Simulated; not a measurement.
Records of electronic-structure calculations.

```json
{"subject": "Phonons of V2Mo in the C11b ordering", "lattice_ang": [[3.0466, 0.0, -0.0], [0.0, 3.0466, -0.0], [1.5233, 1.5233, 4.5684]], "atoms": [["Mo", 0.0, 0.0, 1.0], ["V", 0.6664, 0.6664, 0.6671], ["V", 0.3336, 0.3336, 0.3329]], "method": "DFT PBE, scalar-relativistic, plane waves, PAW", "program": "unnamed code", "settings_of_one_run": "cutoff 420 eV, 8×8×8 k-mesh, Methfessel-Paxton occupations, smearing width 0.2 eV, 2×2×2 q-mesh", "cost": "6 runs, 3.1 min in all on 4 threads of Arm Neoverse V2, shared host (the runs of this entry)", "notes": "The structure was built from a prototype and need not be the compound’s stable phase. This run has no spin polarisation, although V can carry a moment. The program’s warnings: phonon interpolation lacks quadrupole term and vibrations at or below zero. The structure is a hand-built model. The structure was built by hand as an ordered model, and its stability against other phases was not tested.", "results": {"phonon_run_of_the_rows_without_a_label_of_their_own": "PBE, q 2×2×2, k 8×8×8", "softest_mode_on_the_q_mesh": "17.1 cm⁻¹ at q = (0, 0, 0.5)", "highest_frequency_solved_or_plainly_interpolated": "293 cm⁻¹"}}
```

[Logs are printed without paths, hosts, clocks, repeated set-up lines and the standing remarks that a program may print on its own settings, such as how far it seeks lower states.]

[Hosts, paths, dates, database ids (printed as entryN), source tags and the programs' standing remarks are cut or masked in the printed files.]
